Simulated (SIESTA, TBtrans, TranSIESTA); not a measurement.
# Transport through 7 atomic layers of AlAs(001), As-terminated, between Au(100) leads (relaxed at zero bias, lead layers held)

Aim: how much does the transmission of 7 atomic layers of AlAs(001), As-terminated, between Au(100) leads (relaxed at zero bias, lead layers held) hang on the level of theory, and what does each level cost? The current runs along the third cell vector; the first and last atoms are layers of the leads.

Method: PBE, numerical atomic orbitals (DZP), PseudoDojo norm-conserving files converted to PSML; other levels are named step by step, in the first sound run; inputs show where later runs differ, in SIESTA 5.4.2, TranSIESTA 5.4.2 and TBtrans 5.4.2.

**1. Set-up**

The cell holds 33 atoms: 26 Au, 4 As and 3 Al. Cell: a = 4.170 Å, b = 4.170 Å, c = 36.595 Å, α = 90.0°, β = 90.0°, γ = 90.0°. Regions: left electrode layer, 8 atoms (8 Au); scattering region, 17 atoms (10 Au, 4 As and 3 Al); right electrode layer, 8 atoms (8 Au). The structure's axis is c.

**2. Relaxing the channel**

Contact distances set the coupling to the leads, so they are relaxed before any transport step; the lead layers are held so that they stay copies of the electrode cell.

File RELAX.fdf:

```
SystemLabel RELAX
NumberOfAtoms 33
NumberOfSpecies 3
%block ChemicalSpeciesLabel
  1 79 Au
  2 33 As
  3 13 Al
%endblock ChemicalSpeciesLabel
LatticeConstant 1.0 Ang
%block LatticeVectors
  4.170000 0.000000 0.000000
  0.000000 4.170000 0.000000
  0.000000 0.000000 36.595226
%endblock LatticeVectors
AtomicCoordinatesFormat Ang
%block AtomicCoordinatesAndAtomicSpecies
  0.000000 0.000000 1.042500 1
  2.085000 2.085000 1.042500 1
  2.085000 0.000000 3.127500 1
  0.000000 2.085000 3.127500 1
  0.000000 0.000000 5.212500 1
  2.085000 2.085000 5.212500 1
  2.085000 0.000000 7.297500 1
  0.000000 2.085000 7.297500 1
  0.000000 0.000000 9.382500 1
  2.085000 2.085000 9.382500 1
  2.085000 0.000000 11.467500 1
  0.000000 2.085000 11.467500 1
  0.000000 0.000000 13.070521 2
  2.085000 0.000000 14.465385 3
  2.085000 2.085000 15.860249 2
  0.000000 2.085000 17.255113 3
  0.000000 0.000000 18.649977 2
  2.085000 0.000000 20.044841 3
  2.085000 2.085000 21.439705 2
  2.085000 0.000000 23.042726 1
  0.000000 2.085000 23.042726 1
  0.000000 0.000000 25.127726 1
  2.085000 2.085000 25.127726 1
  2.085000 0.000000 27.212726 1
  0.000000 2.085000 27.212726 1
  0.000000 0.000000 29.297726 1
  2.085000 2.085000 29.297726 1
  2.085000 0.000000 31.382726 1
  0.000000 2.085000 31.382726 1
  0.000000 0.000000 33.467726 1
  2.085000 2.085000 33.467726 1
  2.085000 0.000000 35.552726 1
  0.000000 2.085000 35.552726 1
%endblock AtomicCoordinatesAndAtomicSpecies
XC.Functional GGA
XC.Authors PBE
PAO.BasisSize DZP
PAO.EnergyShift 0.01 Ry
PAO.SplitNorm 0.15
Mesh.Cutoff 250 Ry
ElectronicTemperature 800 K
Spin non-polarized
MaxSCFIterations 70
SCF.MustConverge true
SCF.DM.Tolerance 0.001
SCF.H.Tolerance 0.01 eV
SCF.Mixer.Method Pulay
SCF.Mixer.Weight 0.05
SCF.Mixer.History 10
WriteMullikenPop 1
%block kgrid.MonkhorstPack
  4 0 0 0.0
  0 4 0 0.0
  0 0 1 0.0
%endblock kgrid.MonkhorstPack
Diag.ParallelOverK true
MD.TypeOfRun Broyden
MD.Steps 16
MD.MaxForceTol 0.08 eV/Ang
MD.MaxDispl 0.15 Ang
Geometry.Must.Converge false
WriteForces true
WriteMDXmol true
%block Geometry.Constraints
  atom [1 -- 8]
  atom [26 -- 33]
%endblock Geometry.Constraints
```

Command:

```bash
> OMP_NUM_THREADS=1 mpirun -n 4 siesta RELAX.fdf > relax.out
```

The log of the run:

```text
[set-up: chosen lines alone; mixer, timer, moment and ruler lines and repeats of a warning are left out throughout]
                           *  WELCOME TO SIESTA  *
reinit: Reading from file RELAX.fdf
reinit: System Label: RELAX
Semicore shell(s) with  8 electrons included in the valence for Au
Semicore shell(s) with 10 electrons included in the valence for As
%block PAO.Basis                 # Define Basis set
# WARNING: This information might be incomplete!
Au                    5                    # Species label, number of l-shells
 n=5   0   1                         # n, l, Nzeta
   2.437
   1.000
 n=6   0   2                         # n, l, Nzeta
   6.130      4.444
   1.000      1.000
 n=5   1   1                         # n, l, Nzeta
   2.867
   1.000
 n=6   1   1                         # n, l, Nzeta
   6.130
   1.000
 n=5   2   2                         # n, l, Nzeta
   4.668      3.122
   1.000      1.000
As                    4                    # Species label, number of l-shells
 n=4   0   2                         # n, l, Nzeta
   4.878      3.442
   1.000      1.000
 n=4   1   2                         # n, l, Nzeta
   6.330      4.543
   1.000      1.000
 n=3   2   1                         # n, l, Nzeta
   2.547
   1.000
 n=4   2   1                         # n, l, Nzeta
   6.330
   1.000
Al                    2                    # Species label, number of l-shells
 n=3   0   2                         # n, l, Nzeta
   6.130      4.449
   1.000      1.000
 n=3   1   2 P   1                   # n, l, Nzeta, Polarization, NzetaPol
   7.969      5.883
   1.000      1.000
%endblock PAO.Basis
siesta: System type = bulk
initatomlists: Number of atoms, orbitals, and projectors:     33   605   776
redata: Spin configuration                          = none
redata: Mesh Cutoff                                 =   250.0000 Ry
redata: Max. number of SCF Iter                     =       70
Total number of electrons:   563.000000
siesta: k-grid: Number of k-points = 11
  [ 1 -- 8 ]
  [ 26 -- 33 ]
                        Begin Broyden opt. move =      0
Attempting to read DM from file... Failed...
InitMesh: MESH = 40 x 40 x 360 = 576000
InitMesh: Mesh cutoff (required, used) =   250.000   254.302 Ry
[...]
iscf     Eharris(eV)        E_KS(eV)     FreeEng(eV)     dDmax    Ef(eV) dHmax(eV)
   scf:    1  -111882.047227  -114985.667414  -114986.062226  1.709129 -0.140488262.209305
   scf:    2     1563.121691   -81096.195781   -81096.507831 15.923351  0.776301**********
   scf:    3  -113573.105567  -116355.531054  -116355.760830 16.118446 -0.769292 84.811775
   scf:    4  -116506.753757  -116491.701838  -116491.885841  0.383452 -0.845186 10.138055
   scf:    5  -116515.839994  -116504.139823  -116504.308739  0.103599 -0.977825  9.125082
   scf:    6  -116563.564627  -116539.192217  -116539.331056  0.406101 -1.526499 10.770885
   scf:    7  -116548.055972  -116544.468059  -116544.595839  0.116280 -1.670873  4.802146
   scf:    8  -116549.220478  -116547.595193  -116547.713643  0.138870 -1.909913  5.113098
   scf:    9  -116547.790889  -116548.130416  -116548.252732  0.052802 -2.021276  1.945231
   scf:   10  -116548.106974  -116548.178480  -116548.301287  0.028030 -2.061529  2.617881
   scf:   11  -116548.266970  -116548.371930  -116548.492658  0.039164 -2.039611  0.903275
   scf:   12  -116548.318182  -116548.383019  -116548.505128  0.019540 -2.052763  0.685930
[... 84 or more further cycles, with the geometry moves between them ...]
   scf:    1  -116546.750091  -116548.053351  -116548.173948  0.036262 -2.119752  5.194415
   scf:    2   -93590.726598  -108916.149342  -108916.368306  7.110632 -1.651224549.708566
   scf:    3  -116566.658776  -116548.591564  -116548.711139  7.099799 -2.121985  2.098604
   scf:    4  -116548.682815  -116548.645040  -116548.764662  0.003624 -2.122993  1.526915
   scf:    5  -116548.713289  -116548.684135  -116548.803963  0.002657 -2.124269  0.999985
   scf:    6  -116548.717925  -116548.706779  -116548.826971  0.002816 -2.126167  0.342217
   scf:    7  -116548.710228  -116548.709066  -116548.829407  0.000865 -2.126982  0.125588
   scf:    8  -116548.709447  -116548.709325  -116548.829722  0.000364 -2.127291  0.049148
   scf:    9  -116548.709190  -116548.709320  -116548.829775  0.000617 -2.127636  0.025566
mix: Pulay -- inversion failed, > SVD [rank/size] 3 / 8
   scf:   10  -116548.709347  -116548.709334  -116548.829784  0.000029 -2.127606  0.017871
   scf:   11  -116548.709350  -116548.709342  -116548.829788  0.000022 -2.127586  0.012456
   scf:   12  -116548.709361  -116548.709354  -116548.829794  0.000231 -2.127555  0.000581
SCF Convergence by DM+H criterion
max |DM_out - DM_in|         :     0.0002305226
max |H_out - H_in|      (eV) :     0.0005809836
SCF cycle converged after 12 iterations
[...]
siesta: E_KS(eV) =          -116548.7094
[...]
Max    0.064285    constrained
[...]
outcoor: Relaxed atomic coordinates (Ang):
[...]
siesta: Final energy (eV):
siesta:  Band Struct. =  -18308.033655
siesta:       Kinetic =   38418.453292
siesta:       Hartree =  126962.597837
siesta:         Edftu =       0.000000
siesta:       Eso     =       0.000000
siesta:    Ext. field =       0.000000
siesta:         Exch. =  -19875.899310
siesta:         Corr. =   -1216.362146
siesta:     Bulk bias =       0.000000
siesta:   Exch.-corr. =  -21092.261456
siesta:  Ion-electron = -295600.530049
siesta:       Ion-ion =   34763.031022
siesta:       Ekinion =       0.000000
siesta: D3 dispersion =       0.000000
siesta:         Total = -116548.709354
siesta:         Fermi =      -2.127555
[...]
WARNING: BASIS_ENTHALPY and BASIS_HARRIS_ENTHALPY files are deprecated. They will be removed in future releases.
[...]
Job completed
Job completed
```

Wall time 6.8 min (4 MPI ranks of Arm Neoverse V1, shared host); peak memory 1.2 GiB.

Step by step:

| step | energy less that of the first step (eV) |
| --- | --- |
| 1 | 0.0000 |
| 2 | -0.0832 |
| 3 | -0.2154 |
| 4 | -0.2462 |
| 5 | -0.2937 |
| 6 | -0.2972 |
| 7 | -0.3000 |

The atoms that moved most (Å):

| atom | dx | dy | dz | length |
| --- | --- | --- | --- | --- |
| Au11 | 0.000 | 0.000 | -0.200 | 0.200 |
| Au20 | 0.000 | 0.000 | 0.199 | 0.199 |
| As13 | 0.000 | 0.000 | 0.077 | 0.077 |
| Au22 | 0.000 | 0.000 | 0.076 | 0.076 |
| As19 | 0.000 | 0.000 | -0.075 | 0.075 |
| Au10 | 0.000 | 0.000 | -0.060 | 0.060 |
| Au23 | 0.000 | 0.000 | 0.054 | 0.054 |
| Au21 | 0.000 | 0.000 | -0.049 | 0.049 |

The relaxed structure:

```xyz
33
Lattice="4.1700 0.0000 0.0000 0.0000 4.1700 0.0000 0.0000 0.0000 36.5952" Properties=species:S:1:pos:R:3 pbc="T T T"
Au    0.0000    0.0000    1.0425
Au    2.0850    2.0850    1.0425
Au    2.0850    0.0000    3.1275
Au    0.0000    2.0850    3.1275
Au    0.0000    0.0000    5.2125
Au    2.0850    2.0850    5.2125
Au    2.0850    0.0000    7.2975
Au    0.0000    2.0850    7.2975
Au    0.0000    0.0000    9.3430
Au    2.0850    2.0850    9.3225
Au    2.0850    0.0000   11.2679
Au    0.0000    2.0850   11.5162
As    0.0000    0.0000   13.1471
Al    2.0850    0.0000   14.5013
As    2.0850    2.0850   15.8739
Al    0.0000    2.0850   17.2548
As    0.0000    0.0000   18.6368
Al    2.0850    0.0000   20.0094
As    2.0850    2.0850   21.3648
Au    2.0850    0.0000   23.2414
Au    0.0000    2.0850   22.9940
Au    0.0000    0.0000   25.2040
Au    2.0850    2.0850   25.1812
Au    2.0850    0.0000   27.2423
Au    0.0000    2.0850   27.2457
Au    0.0000    0.0000   29.2977
Au    2.0850    2.0850   29.2977
Au    2.0850    0.0000   31.3827
Au    0.0000    2.0850   31.3827
Au    0.0000    0.0000   33.4677
Au    2.0850    2.0850   33.4677
Au    2.0850    0.0000   35.5527
Au    0.0000    2.0850   35.5527
```

This step gave:

- free energy: -116548.8298 eV
- Fermi energy: -2.128 eV
- orbitals: 605
- largest force component on a free atom: 0.06428 eV/Å
- geometry steps: 8

The path lists 7 of the run's 8 geometries; the energy of the last one is missing from the table. From the first geometry to the last the energy changes by -0.302 eV.

**3. One principal layer of the lead**

This step: PBE, numerical atomic orbitals (DZP), PseudoDojo norm-conserving files converted to PSML; periodic bulk run (SIESTA 5.4.2).

System of this step: principal layer of the lead. It takes space group Fm-3m (No. 225, cubic). The conventional cell has a = 4.170 Å, b = 4.170 Å, c = 4.170 Å, α = 90.00°, β = 90.00°, γ = 90.00°. Nearest to Au lie 12 Au at 2.95 Å.

First the electrode alone: a periodic run of one principal layer, saved for the self-energies. Its Fermi level is the reference for all that follows.

File ELEC.fdf:

```
SystemLabel ELEC
NumberOfAtoms 8
NumberOfSpecies 3
%block ChemicalSpeciesLabel
  1 79 Au
  2 33 As
  3 13 Al
%endblock ChemicalSpeciesLabel
LatticeConstant 1.0 Ang
%block LatticeVectors
  4.170000 0.000000 0.000000
  0.000000 4.170000 0.000000
  0.000000 0.000000 8.340000
%endblock LatticeVectors
AtomicCoordinatesFormat Ang
%block AtomicCoordinatesAndAtomicSpecies
  0.000000 0.000000 1.042500 1
  2.085000 2.085000 1.042500 1
  2.085000 0.000000 3.127500 1
  0.000000 2.085000 3.127500 1
  0.000000 0.000000 5.212500 1
  2.085000 2.085000 5.212500 1
  2.085000 0.000000 7.297500 1
  0.000000 2.085000 7.297500 1
%endblock AtomicCoordinatesAndAtomicSpecies
XC.Functional GGA
XC.Authors PBE
PAO.BasisSize DZP
PAO.EnergyShift 0.01 Ry
PAO.SplitNorm 0.15
Mesh.Cutoff 300 Ry
ElectronicTemperature 300 K
Spin non-polarized
MaxSCFIterations 200
SCF.MustConverge true
SCF.DM.Tolerance 0.0001
SCF.H.Tolerance 0.001 eV
SCF.Mixer.Method Pulay
SCF.Mixer.Weight 0.05
SCF.Mixer.History 10
WriteMullikenPop 1
%block kgrid.MonkhorstPack
  6 0 0 0.0
  0 6 0 0.0
  0 0 12 0.0
%endblock kgrid.MonkhorstPack
Diag.ParallelOverK true
TS.HS.Save true
TS.DE.Save true
```

Command:

```bash
> OMP_NUM_THREADS=1 mpirun -n 4 siesta ELEC.fdf > dzp.lead.out
```

The log of the run:

```text
[set-up: chosen lines alone; mixer, timer, moment and ruler lines and repeats of a warning are left out throughout]
                           *  WELCOME TO SIESTA  *
reinit: Reading from file ELEC.fdf
reinit: System Label: ELEC
Semicore shell(s) with  8 electrons included in the valence for Au
Semicore shell(s) with 10 electrons included in the valence for As
%block PAO.Basis                 # Define Basis set
# WARNING: This information might be incomplete!
Au                    5                    # Species label, number of l-shells
 n=5   0   1                         # n, l, Nzeta
   2.437
   1.000
 n=6   0   2                         # n, l, Nzeta
   6.130      4.444
   1.000      1.000
 n=5   1   1                         # n, l, Nzeta
   2.867
   1.000
 n=6   1   1                         # n, l, Nzeta
   6.130
   1.000
 n=5   2   2                         # n, l, Nzeta
   4.668      3.122
   1.000      1.000
As                    4                    # Species label, number of l-shells
 n=4   0   2                         # n, l, Nzeta
   4.878      3.442
   1.000      1.000
 n=4   1   2                         # n, l, Nzeta
   6.330      4.543
   1.000      1.000
 n=3   2   1                         # n, l, Nzeta
   2.547
   1.000
 n=4   2   1                         # n, l, Nzeta
   6.330
   1.000
Al                    2                    # Species label, number of l-shells
 n=3   0   2                         # n, l, Nzeta
   6.130      4.449
   1.000      1.000
 n=3   1   2 P   1                   # n, l, Nzeta, Polarization, NzetaPol
   7.969      5.883
   1.000      1.000
%endblock PAO.Basis
siesta: System type = bulk
initatomlists: Number of atoms, orbitals, and projectors:      8   152   200
redata: Spin configuration                          = none
redata: Mesh Cutoff                                 =   300.0000 Ry
redata: Max. number of SCF Iter                     =      200
Total number of electrons:   152.000000
siesta: k-grid: Number of k-points = 240
Attempting to read DM from file... Failed...
InitMesh: MESH = 48 x 48 x 90 = 207360
InitMesh: Mesh cutoff (required, used) =   300.000   321.851 Ry
[...]
iscf     Eharris(eV)        E_KS(eV)     FreeEng(eV)     dDmax    Ef(eV) dHmax(eV)
   scf:    1   -32185.910798   -32225.055074   -32225.065596  1.796731  0.693016 11.990292
   scf:    2   -32236.641173   -32230.953244   -32230.963551  0.103014  0.419524 10.613905
   scf:    3   -32260.927681   -32251.847213   -32251.854933  0.662901 -1.443272  0.136670
   scf:    4   -32251.781225   -32251.820534   -32251.828362  0.018868 -1.514937  0.263518
   scf:    5   -32251.868657   -32251.850413   -32251.858054  0.016492 -1.559256  0.049754
   scf:    6   -32251.846700   -32251.849534   -32251.857133  0.007368 -1.545263  0.079564
   scf:    7   -32251.851424   -32251.850924   -32251.858540  0.005021 -1.556453  0.006072
mix: Pulay -- inversion failed, > SVD [rank/size] 4 / 6
   scf:    8   -32251.850933   -32251.850933   -32251.858547  0.000454 -1.555685  0.001430
   scf:    9   -32251.850932   -32251.850932   -32251.858547  0.000003 -1.555665  0.001424
   scf:   10   -32251.850932   -32251.850932   -32251.858547  0.000007 -1.555657  0.001343
   scf:   11   -32251.850933   -32251.850932   -32251.858547  0.000006 -1.555649  0.001265
   scf:   12   -32251.850932   -32251.850932   -32251.858548  0.000097 -1.555519  0.000104
SCF Convergence by DM+H criterion
max |DM_out - DM_in|         :     0.0000974669
max |H_out - H_in|      (eV) :     0.0001039716
SCF cycle converged after 12 iterations
[...]
siesta: E_KS(eV) =           -32251.8509
[...]
Max    0.027535    constrained
[...]
siesta: Final energy (eV):
siesta:  Band Struct. =   -5007.516818
siesta:       Kinetic =    9241.665178
siesta:       Hartree =    5919.500859
siesta:         Edftu =       0.000000
siesta:       Eso     =       0.000000
siesta:    Ext. field =       0.000000
siesta:         Exch. =   -5336.336898
siesta:         Corr. =    -329.981047
siesta:     Bulk bias =       0.000000
siesta:   Exch.-corr. =   -5666.317945
siesta:  Ion-electron =  -22022.385210
siesta:       Ion-ion =  -19724.313815
siesta:       Ekinion =       0.000000
siesta: D3 dispersion =       0.000000
siesta:         Total =  -32251.850932
siesta:         Fermi =      -1.555519
[...]
WARNING: BASIS_ENTHALPY and BASIS_HARRIS_ENTHALPY files are deprecated. They will be removed in future releases.
[...]
Mulliken Atomic Populations:
Atom #   charge [q] valence [e]  Species
     1     0.000000   19.000000  Au
     2     0.000000   19.000000  Au
     3    -0.000000   19.000000  Au
     4     0.000000   19.000000  Au
     5    -0.000000   19.000000  Au
     6     0.000000   19.000000  Au
     7    -0.000000   19.000000  Au
     8    -0.000000   19.000000  Au
--------------------
 Total    -0.000000
[...]
Job completed
Job completed
```

The job ended after 21 s (4 MPI ranks; peak memory 0.78 GiB).

This step gave:

```yaml
free_energy: -32251.8585 eV
fermi_energy: -1.556 eV
orbitals: 152
largest_coupling_past_the_next_principal_layer: 0 eV
```

SIESTA lists orbital radii in bohr. The longest on the lead's atoms, 6.13 bohr, is 3.24 Å, so two such orbitals overlap up to 6.49 Å; the nearest atoms of layers two apart are 10.63 Å apart. The projectors of the pseudopotentials let the Hamiltonian reach a little farther than the overlap.

The open system couples each principal layer to its neighbours alone. The stored Hamiltonian has no element past the next layer.

(Continued in part 2 of 4.)

[Logs are printed without paths, hosts, clocks, repeated set-up lines and the standing remarks that a program may print on its own settings, such as how far it seeks lower states.]

[Hosts, paths, dates, database ids (printed as entryN), source tags and the programs' standing remarks are cut or masked in the printed files.]

[The hand estimate by Mott's formula is printed only where it lies within 25 % of the full integral.]
